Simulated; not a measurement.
Computed results, one entry a study.

## How settings change the result for twisted blue phosphorene bilayer, 87.80° (52 atoms)

The cell holds 52 atoms: 52 P. Its edges and angles: a = 11.826 Å, b = 11.826 Å, c = 17.960 Å, α = 90.0°, β = 90.0°, γ = 120.0°. It derives from P (blue phosphorene). blue phosphorene (a = 3.28 A) under blue phosphorene (a = 3.28 A), bilayer, commensurate cell of 13 unit cells a layer, twist 87.80 deg; facing atoms 3.48 A apart; 12 A of vacuum; flat layers, displaced by a Gaussian of 0.01 A. Regions: layer 1, 26 atoms (26 P); layer 2, 26 atoms (26 P). Vacuum lies along c.

- method: Kohn-Sham DFT, PBE+D3(BJ), PAW (set soft_2), plane waves (and 2 further levels or steps)
- program: unnamed code
- settings of one run: cutoff 420 eV, 1×1×1 k-mesh, fixed occupations, threads 4, repeats 1×1×1
- cost: 5 runs, 4 min in all on 4 threads of Arm Neoverse V2, shared host (the runs of this entry)
- notes: One k-point samples the zone, so gaps and level spacings can miss the band edges. The program’s warnings: xc potential rough in thin density. The geometry was built by rule, was displaced at random and isn’t relaxed at this level: its force components are 0.14 eV/Å r.m.s. Only the Γ point is sampled, in a cell whose shortest periodic width is 10 Å.
- free energy per atom: -755.9134 eV/atom
- r.m.s. force component: 0.1373 eV/Å
- spacing of highest filled and lowest empty level: 2.013 eV
- potential in mid-vacuum, over the Fermi level: 5.768 eV
- wall time of the 5 DFT runs: 4 min

Tightening the reference moves its forces by 0.11 % with a cutoff of 500 eV, within the tolerance. No finished run tests a denser k-mesh on its own, so convergence there is open. Among the changes of functional, dispersion, potentials or spin set against this reference, functional HSE06+D3(BJ) moves the forces most, by 264 meV/Å r.m.s. (192 %).

[Hosts, paths, dates, database ids (printed as entryN), source tags and the programs' standing remarks are cut or masked in the printed files.]
